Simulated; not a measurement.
# ZrB2/GaN/TaC: conductance for both polarities, part 3 of 6

Aim: does the conductance of ZrB2/GaN/TaC change when the barrier's polarity is reversed? The lower electrode is ZrB2 AlB2(0001), the upper one TaC rock salt(111); the barrier is GaN zinc blende(111) (whole bilayers). In the first transport cell, after relaxation, the nearest pair of electrode and barrier is Zr–N at 2.52 Å, at a slant, at the lower face and C–Ga at 2.50 Å, at a slant, at the upper one. All share a net of side 3.217 Å, which strains the lower electrode by +1.2 %, the upper one by +1.6 % and the barrier by +0.0 %, against typed lattice constants near PBE's. The first steps treat the bulk electrodes alone.

PBE DFT, plane waves, PAW files (the session's first sound run).

So far. Step 4 (Relaxation, box 36.4 Å, polarity N face on the lower …): The largest force component on a free atom ends at 0.027 eV/Å. At one or more of this run's solves the program warned of density in the dipole ramp over its bound, where dipole, forces and levels can be off.

## (5) The open system: T(E), polarity N face on the lower electrode, gap between the electrodes 12.16 Å

This step: PBE DFT, plane waves, PAW files; ballistic transmission by layer matching between semi-infinite leads.

System of this step: ZrB2/GaN/TaC. The cell holds 45 atoms: 8 Zr, 14 B, 4 N, 4 Ga, 8 C and 7 Ta. Its edges and angles: a = 3.217 Å, b = 3.217 Å, c = 68.390 Å, α = 90.0°, β = 90.0°, γ = 120.0°. Regions: left electrode, 22 atoms (8 Zr and 14 B); barrier, 8 atoms (4 N and 4 Ga); right electrode, 15 atoms (8 C and 7 Ta). Vacuum lies along c.

The relaxed core is set between ideal electrode layers (this cell holds 8 atomic planes between the electrodes; where that differs from the relaxed slab, whole periods were copied in or cut out without a new relaxation), which the solver continues as semi-infinite leads. A wide energy window on a coarse mesh (12×12) shows where the Fermi level lies against the barrier's bands; the projected density of states shows how far the metals' states reach in.

File input.yaml:

```yaml
crystal:
  lattice:
    - [3.217, 0.0, 0.0]
    - [-1.6085, 2.786003724, 0.0]
    - [0.0, 0.0, 68.3904200987]
  atoms:
    - { symbol: Zr, position: [0.0, 0.0, 0.1023535166] }
    - { symbol: B, position: [0.33333333, 0.66666667, 0.1280557672] }
    - { symbol: B, position: [0.66666667, 0.33333333, 0.1280557672] }
    - { symbol: Zr, position: [0.0, 0.0, 0.1537580178] }
    - { symbol: B, position: [0.33333333, 0.66666667, 0.1794602684] }
    - { symbol: B, position: [0.66666667, 0.33333333, 0.1794602684] }
    - { symbol: Zr, position: [0.0, 0.0, 0.205162519] }
    - { symbol: B, position: [0.33333333, 0.66666667, 0.2308647696] }
    - { symbol: B, position: [0.66666667, 0.33333333, 0.2308647696] }
    - { symbol: Zr, position: [0.0, 0.0, 0.2565670202] }
    - { symbol: B, position: [0.33333333, 0.66666667, 0.2822692708] }
    - { symbol: B, position: [0.66666667, 0.33333333, 0.2822692708] }
    - { symbol: Zr, position: [0.0, 0.0, 0.3079715214] }
    - { symbol: B, position: [0.33333333, 0.66666667, 0.333673772] }
    - { symbol: B, position: [0.66666667, 0.33333333, 0.333673772] }
    - { symbol: Zr, position: [0.0, 0.0, 0.3593760226] }
    - { symbol: B, position: [0.33333333, 0.66666667, 0.3850782732] }
    - { symbol: B, position: [0.66666667, 0.33333333, 0.3850782732] }
    - { symbol: Zr, position: [0.0, 0.0, 0.4107805238] }
    - { symbol: B, position: [0.33333333, 0.66666667, 0.4364827744] }
    - { symbol: B, position: [0.66666667, 0.33333333, 0.4364827744] }
    - { symbol: Zr, position: [0.0, 0.0, 0.4612309079] }
    - { symbol: "N", position: [0.33333333, 0.66666667, 0.4861511674] }
    - { symbol: Ga, position: [0.66666667, 0.33333333, 0.4980186484] }
    - { symbol: "N", position: [0.66666667, 0.33333333, 0.5260309141] }
    - { symbol: Ga, position: [0.0, 0.0, 0.5365504779] }
    - { symbol: "N", position: [0.0, 0.0, 0.5645621208] }
    - { symbol: Ga, position: [0.33333333, 0.66666667, 0.5751280192] }
    - { symbol: "N", position: [0.33333333, 0.66666667, 0.6031704184] }
    - { symbol: Ga, position: [0.66666667, 0.33333333, 0.6145648167] }
    - { symbol: C, position: [0.0, 0.0, 0.6390234077] }
    - { symbol: Ta, position: [0.33333333, 0.66666667, 0.65486947] }
    - { symbol: C, position: [0.66666667, 0.33333333, 0.6735446248] }
    - { symbol: Ta, position: [0.0, 0.0, 0.6922197797] }
    - { symbol: C, position: [0.33333333, 0.66666667, 0.7108949346] }
    - { symbol: Ta, position: [0.66666667, 0.33333333, 0.7295700895] }
    - { symbol: C, position: [0.0, 0.0, 0.7482452444] }
    - { symbol: Ta, position: [0.33333333, 0.66666667, 0.7669203992] }
    - { symbol: C, position: [0.66666667, 0.33333333, 0.7855955541] }
    - { symbol: Ta, position: [0.0, 0.0, 0.804270709] }
    - { symbol: C, position: [0.33333333, 0.66666667, 0.8229458639] }
    - { symbol: Ta, position: [0.66666667, 0.33333333, 0.8416210187] }
    - { symbol: C, position: [0.0, 0.0, 0.8602961736] }
    - { symbol: Ta, position: [0.33333333, 0.66666667, 0.8789713285] }
    - { symbol: C, position: [0.66666667, 0.33333333, 0.8976464834] }
kpoints:
  mp_grid: { grid: [12, 12, 1] }
scf:
  occupations: { method: fermi_dirac, width: 0.1 }
  max_iter: 150
hamiltonian:
  xc: pbe
output:
  transmission:
    kmesh: [12, 12]
    e_range: [-2, 3]
    de: 0.1
    leads: [[9, 12], [37, 39]]
  dos: { projected: true, e_range: [-6, 5], de: 0.05 }
  write_potential: true
  write_density: true
  volumetric_format: npy
  elf: true
```

Launch:

```
$ dft run input.yaml --threads 4 --pin off --max-ram 12288MiB --backend cpu --events-out ev --progress --plain --runs-dir out
```

Numbers of over 12 decimals in the logs are rounded to 6 here.

Output:

```text
[...]
Crystal: 45 atoms, lattice volume = 612.954 Å³
Basis set: ecut = 420 eV, 12229 PW (Γ)
Bands: 212, of which v1, the nominal top of the filled ones, is band 167 counted from 1 (166 counted from 0)
Symmetry: 6 space group operations
[...]
k-points: 19 of 144 (time reversal used)
[...]
SCF iter   1: F=—  HF=-123882.223459 eV  |F-HF|=—  |Δ(HF+E_count)|=         —  Δρ=1.20e-2  dr2=8.07e1  ethr=1.77e-3  ⟨swp⟩=7.1  Hψ=18205  notcnv=0  defer=92
[...]
SCF iter  11: F=-123881.633975 eV  HF=-123881.633975 eV  |F-HF|=4.12e-8  |Δ(HF+E_count)|=   1.09e-8  Δρ=1.73e-6  dr2=6.79e-8  ethr=3.00e-11  ⟨swp⟩=16.7  Hψ=15668  notcnv=0
SCF 1 converged in 11 iterations: F = -123881.633975 eV  dr2 = 6.79e-8
[...]
transmission: 120 of 1178 steps passed
transmission: 238 of 1178 steps passed
[...]
transmission: 1178 of 1178 steps passed
WARN: The output density's exchange-correlation potential varies sharply where the density is thin. Do not read a vacuum level from v_tot or v_xc, or from such a field of the output density. On a cell that repeats whose density bears no net charge and no dipole along the vacuum's axis use v_es (v_loc + v_h of the components); under efield.dipole_correction with no amplitude use v_es + v_field, which holds any externa [...]
SCF converged after 11 iterations
Free energy (F): -123881.633975 eV
[...]
Internal energy: -123881.287095 eV  (E = F + TS)
E sigma→0 (E₀):  -123881.460535 eV
Entropy (-TS):   -0.346880 eV (-7.708 meV/atom)
Fermi energy:    11.919339 eV
[...]
--- Band table (eV; the first three rows and the last of 19) ---
  k-point 0: bands = [... 163 lower, 11.8239, 11.9609, 11.9609, 12.0606, 12.0606, 12.1106, 12.1500, 12.1500, ... 41 higher]
  k-point 1: bands = [... 163 lower, 11.8638, 11.9457, 12.0439, 12.0856, 12.1145, 12.2465, 12.2866, 12.4098, ... 41 higher]
  k-point 2: bands = [... 163 lower, 11.2467, 11.2628, 11.5944, 11.6537, 11.8462, 12.2290, 12.2379, 12.3998, ... 41 higher]
  k-point 18: bands = [... 163 lower, 11.9872, 11.9872, 12.1675, 12.5829, 12.5908, 12.5941, 13.1073, 13.1403, ... 41 higher]
--- Transmission ---
  basis      : 85 plane waves across, 62 finite elements along
  points     : 19, standing for a mesh of 12 x 12
  energies   : 51 from -2.000000 to 3.000000 eV about the Fermi level, 0.100000 eV apart; the leads are filled to 0.000000 eV, and channels, transmission and decay are at 0.000000 eV
  crystal 0  : B2Zr1, at the sites [9, 12], period 3.5156 Å, over 24.61 Å; its Hamiltonian steps by up to 47.4 meV: too much for a lead, lay more layers or, if its atoms are ordered, name the step of that order
    offset         : up to 0.0000 Å between an atom of the period and one for which it stands
    channels       : 3.402778e-1 a spin
    conductance    : none, the energies end too early or step too widely for 300 K: set another output.transmission.e_range or a lower de, or, where they end at an eighth of basis.ecutwfc, a higher one
    slowest decay  : 0.0942 /Å at (0.2500, 0.1667)
  crystal 1  : C1Ta1, at the sites [37, 39], period 2.5544 Å, over 17.88 Å; its Hamiltonian steps by up to 89.2 meV: too much for a lead, lay more layers or, if its atoms are ordered, name the step of that order
[...]
channels       : 1.291667e0 a spin
[...]
slowest decay  : 0.2380 /Å at (0.3333, 0.3333)
  junction   : crystal 0 to crystal 1, 19.12 to 52.56 Å
    transmission   : 3.184609e-2 a spin
[...]
```

Run time: 3.4 min. Hardware: 4 threads of Arm Neoverse V2, shared host; peak memory 4.5 GiB; 13 min of CPU time.

Reading the cycles: dr2 is the Hartree energy of the density residual (eV), the measure of convergence; HF is the Harris–Foulkes estimate of the energy, which meets the free energy F at convergence.

This run has no spin polarisation although its electron count is odd.

Numbers from this step:

| Item | Value |
| --- | --- |
| free energy | -123881.6340 eV |
| Fermi energy | 11.92 eV |
| level to which the leads are filled | 0 eV from the Fermi level |
| transmission at the Fermi level (a spin, zone mean) | 0.03185 |
| channels of the lower lead | 0.3403 |
| channels of the upper lead | 1.292 |
| potential step in the lower lead | 47.4 meV |
| potential step in the upper lead | 89.2 meV |

One spin. The transmission, zone mean by energy, zero at the Fermi level:

```csv
energy (eV),"transmission, zone mean"
-2.00,0.0230
-1.90,0.0412
-1.70,0.0480
-1.60,0.0312
-1.50,0.00449
-1.30,0.00372
-1.20,0.00247
-1.10,0.00170
-0.90,7.9e-4
-0.80,6.0e-4
-0.60,1.0e-4
-0.50,8.5e-5
-0.40,7.3e-5
-0.20,3.8e-4
-0.10,0.00460
0.00,0.0318
0.20,0.00513
0.30,0.00335
0.40,0.00309
0.60,0.00173
0.70,0.00232
0.80,0.00329
1.00,0.0118
1.10,0.0219
1.20,0.0337
1.40,0.0447
1.50,0.0432
1.60,0.0304
1.80,0.0782
1.90,0.0434
2.00,0.143
2.10,0.0955
2.20,0.0643
2.30,0.108
2.50,0.137
2.60,0.152
2.70,0.162
2.90,0.274
3.00,0.346
```

One spin. Open channels, zone mean against energy, zero at the Fermi level:

```csv
energy (eV),lower lead,upper lead
-2.00,0.771,0.25
-1.80,0.812,0.521
-1.70,0.812,0.562
-1.50,0.854,0.583
-1.30,0.604,0.861
-1.10,0.646,0.986
-1.00,0.632,0.986
-0.80,0.632,0.965
-0.60,0.174,1.17
-0.40,0.257,1.24
-0.30,0.257,1.25
-0.10,0.340,1.25
0.00,0.340,1.29
0.10,0.340,1.38
0.20,0.521,1.46
0.40,0.688,1.33
0.60,0.688,1.58
0.80,0.785,1.68
0.90,1.03,1.76
1.10,1.12,1.93
1.30,1.41,1.85
1.40,1.45,1.76
1.60,1.69,1.85
1.80,1.60,2.10
2.00,1.90,2.39
2.10,1.81,2.35
2.30,1.81,2.39
2.50,2.01,2.39
2.70,2.01,2.45
2.80,1.93,2.27
3.00,2.07,2.56
```

Transmission over k1 and k2. At 0.0000 eV from the Fermi level; zeros and values more than six decades under the largest are shown at that floor.

log10 of the mean of each cell; the least values stand at a floor. Values, 12 rows by 12 columns:
```
-6.1 -6.1 -6.1 -6.1 -6.1 -6.1 -6.1 -6.1 -4.8 -6.1 -6.1 -4.8
-3.3 -6.1 -6.1 -6.1 -3.0 -6.1 -6.1 -6.1 -3.3 -6.1 -6.1 -6.1
-6.1 -6.1 -6.1 -6.1 -6.1 -6.1 -6.1 -6.1 -6.1 -6.1 -6.1 -6.1
-3.3 -6.1 -3.0 -6.1 -6.1 -3.9 -6.1 -6.1 -3.0 -6.1 -3.3 -4.8
-6.1 -6.1 -6.1 -6.1 -3.9 -0.1 -0.1 -3.9 -6.1 -6.1 -6.1 -6.1
-6.1 -6.1 -6.1 -6.1 -6.1 -0.1 -0.7 -0.1 -6.1 -6.1 -6.1 -6.1
-6.1 -6.1 -6.1 -6.1 -6.1 -3.9 -0.1 -0.1 -3.9 -6.1 -6.1 -6.1
-3.3 -4.8 -3.3 -6.1 -3.0 -6.1 -6.1 -3.9 -6.1 -6.1 -3.0 -6.1
-6.1 -6.1 -6.1 -6.1 -6.1 -6.1 -6.1 -6.1 -6.1 -6.1 -6.1 -6.1
-3.3 -6.1 -6.1 -6.1 -3.3 -6.1 -6.1 -6.1 -3.0 -6.1 -6.1 -6.1
-6.1 -4.8 -6.1 -6.1 -4.8 -6.1 -6.1 -6.1 -6.1 -6.1 -6.1 -6.1
-6.1 -6.1 -3.3 -6.1 -3.3 -6.1 -6.1 -6.1 -3.3 -6.1 -3.3 -6.1
```
Columns: k1 (b1) from -0.5 to 0.417; rows upwards: k2 (b2) from -0.5 to 0.417.

Open channels of the lower lead over k1 and k2. At 0.0000 eV from the Fermi level.

Ten even steps from '_' (0.00) to '@' (2.00):
```
________________++____++
++______@@______++______
________________________
++__@@____@@____@@__++++
________@@++++@@________
__________++++++________
__________@@++++@@______
++++++__@@____@@____@@__
________________________
++______++______@@______
__++____++______________
____++__++______++__++__
```
Columns: k1 (b1) from -0.5 to 0.417; rows upwards: k2 (b2) from -0.5 to 0.417.

Open channels of the upper lead over k1 and k2. At 0.0000 eV from the Fermi level.

Values, 12 rows by 12 columns:
```
1.00 1.00 1.00 2.00 2.00 1.00 1.00 1.00 1.00 1.00 1.00 1.00
1.00 1.00 1.00 2.00 1.00 2.00 1.00 1.00 1.00 1.00 0.00 1.00
2.00 2.00 2.00 1.00 1.00 1.00 1.00 2.00 2.00 2.00 1.00 1.00
1.00 2.00 1.00 1.00 2.00 1.00 2.00 1.00 1.00 2.00 1.00 1.00
1.00 1.00 2.00 1.00 1.00 2.00 2.00 1.00 1.00 2.00 1.00 1.00
1.00 1.00 1.00 1.00 2.00 2.00 3.00 2.00 2.00 1.00 1.00 1.00
1.00 1.00 1.00 2.00 1.00 1.00 2.00 2.00 1.00 1.00 2.00 1.00
1.00 1.00 1.00 2.00 1.00 1.00 2.00 1.00 2.00 1.00 1.00 2.00
2.00 1.00 1.00 2.00 2.00 2.00 1.00 1.00 1.00 1.00 2.00 2.00
1.00 1.00 0.00 1.00 1.00 1.00 1.00 2.00 1.00 2.00 1.00 1.00
1.00 1.00 1.00 1.00 1.00 1.00 1.00 1.00 2.00 2.00 1.00 1.00
1.00 1.00 1.00 2.00 1.00 1.00 1.00 1.00 1.00 2.00 1.00 1.00
```
Columns: k1 (b1) from -0.5 to 0.417; rows upwards: k2 (b2) from -0.5 to 0.417.

Projected DOS an atom over height of the atomic layer and energy from the Fermi level. Layers: Zr B2 Zr B2 Zr B2 Zr B2 Zr B2 Zr B2 Zr B2 Zr N Ga N Ga N Ga N Ga C Ta C Ta C Ta C Ta C Ta C Ta C Ta C; projections on atoms miss part of the total, and the computed bands can run out at the top of the range; a column is the mean of 3 neighbouring layers, the last of those left over.

Ten even steps from '_' (0.01 states/eV) to '@' (1.70 states/eV), each cell a mean:
```
____..____________________
==::--::--....__::....::**
--::==--++......##==**::::
--::--::==....::**==**==--
==::==::++::....**--**==--
++::==::==::..__==--==----
==::--::--..____--::==::::
--..::..--..____::::--::::
::..::..--..____::::::::::
--______::______....::..::
==______________....::..++
..__..__..____..........++
::........____==::......==
--..::..--____++::______--
------::--__..::________::
::------::..::::........--
--========::--::::::......
::::::::::----::--::--==--
::::::::::==::::**++++**::
..::::::::==::::##@@@@##..
..........==....::------..
__........--....::::..::__
```
Columns: height of the atomic layer (Å) from 8.76 to 60.8 (not evenly spaced); rows upwards: energy from the Fermi level (eV) from -6 to 5.

Valence density in the ca plane at fractional y = 0.000, with atoms of Zr and Ga and N and C and Ta within 0.2 Å of it. It is the smooth field of the valence electrons, not physical close to the nuclei.

Values in e/Å³, 5 rows by 16 columns, each cell a mean:
```
 8  1  2  0  0  0  0  1  1  0  2  3  0  0  1  1
 0  0  0  0  0  0  0  0  0  0  0  1  0  0  0  0
 0  0  0  0  0  1  0  0  1  1  0  0  0  1  0  0
 1  0  1  0  0  0  0  1  0  0  1  1  0  0  1  1
16  1  3  1  0  0  0  1  1  0  2  4  0  0  1  1
```
Columns run along c (16.0 Å, from fractional 0.53 to 0.76 of the cell), rows up along a (3.2 Å). Atoms in or near the plane, at fractional coordinates: Ga at (0.54, 0.00), N at (0.56, 0.00), C at (0.64, 0.00), Ta at (0.69, 0.00), C at (0.75, 0.00).

ELF in the ca plane at fractional y = 0.000, with atoms of Zr and Ga and N and C and Ta within 0.2 Å of it. It is the smooth field of the valence electrons, not physical close to the nuclei.

Values, 5 rows by 16 columns, each cell a mean:
```
0.00 0.00 0.00 0.02 0.08 0.06 0.60 0.62 0.21 0.28 0.66 0.40 0.21 0.54 0.63 0.21
0.00 0.00 0.00 0.03 0.20 0.28 0.25 0.29 0.56 0.44 0.30 0.35 0.63 0.29 0.28 0.56
0.00 0.00 0.00 0.04 0.27 0.49 0.29 0.30 0.75 0.66 0.21 0.54 0.81 0.40 0.27 0.76
0.00 0.00 0.00 0.03 0.15 0.18 0.34 0.40 0.44 0.34 0.47 0.31 0.50 0.33 0.41 0.42
0.00 0.00 0.00 0.02 0.07 0.05 0.62 0.58 0.18 0.31 0.55 0.45 0.16 0.56 0.58 0.19
```
Columns run along c (16.0 Å, from fractional 0.00 to 0.23 of the cell), rows up along a (3.2 Å). Atoms in or near the plane, at fractional coordinates: Zr at (0.10, 0.00), Zr at (0.15, 0.00), Zr at (0.21, 0.00).

Electrostatic potential energy in the ca plane at fractional y = 0.000, with atoms of Zr and Ga and N and C and Ta within 0.2 Å of it. With pseudopotentials it is smooth inside the atoms' cores, unlike the true potential.

Ten even steps from '0' (-46 eV) to '9' (15 eV), each cell a mean:
```
99865556840279999999999401799998510036999997
99986668987799999999999877888999743368999888
99998889999888999998899999877899887789988778
99999999999878899988789998766789999999887667
99999999999888999998889998767889998899987668
99987778999899999999999998888899865678998888
99875557874589999999999745899998621147999998
99865556730069999999998300699998500026899996
```
Columns run along c (16.0 Å, from fractional 0.51 to 0.74 of the cell; values clipped at the 3rd and 97th percentile), rows up along a (3.2 Å). Atoms in or near the plane, at fractional coordinates: Ga at (0.54, 0.00), N at (0.56, 0.00), C at (0.64, 0.00), Ta at (0.69, 0.00).

At the Fermi level the transmission is 0.032, as a zone mean for one spin on this coarse mesh. At the Fermi level the layers of this cell's barrier hold from 0.0097 to 0.19 states an eV and atom. In the worse lead the potential repeats within 89 meV, which the program flags as too much for a lead, so G carries that doubt.

(Continued in part 4 of 6.)

[Logs are printed without paths, hosts, clocks, repeated set-up lines and the standing remarks that a program may print on its own settings, such as how far it seeks lower states.]

[Hosts, paths, dates, database ids (printed as entryN), source tags and the programs' standing remarks are cut or masked in the printed files.]
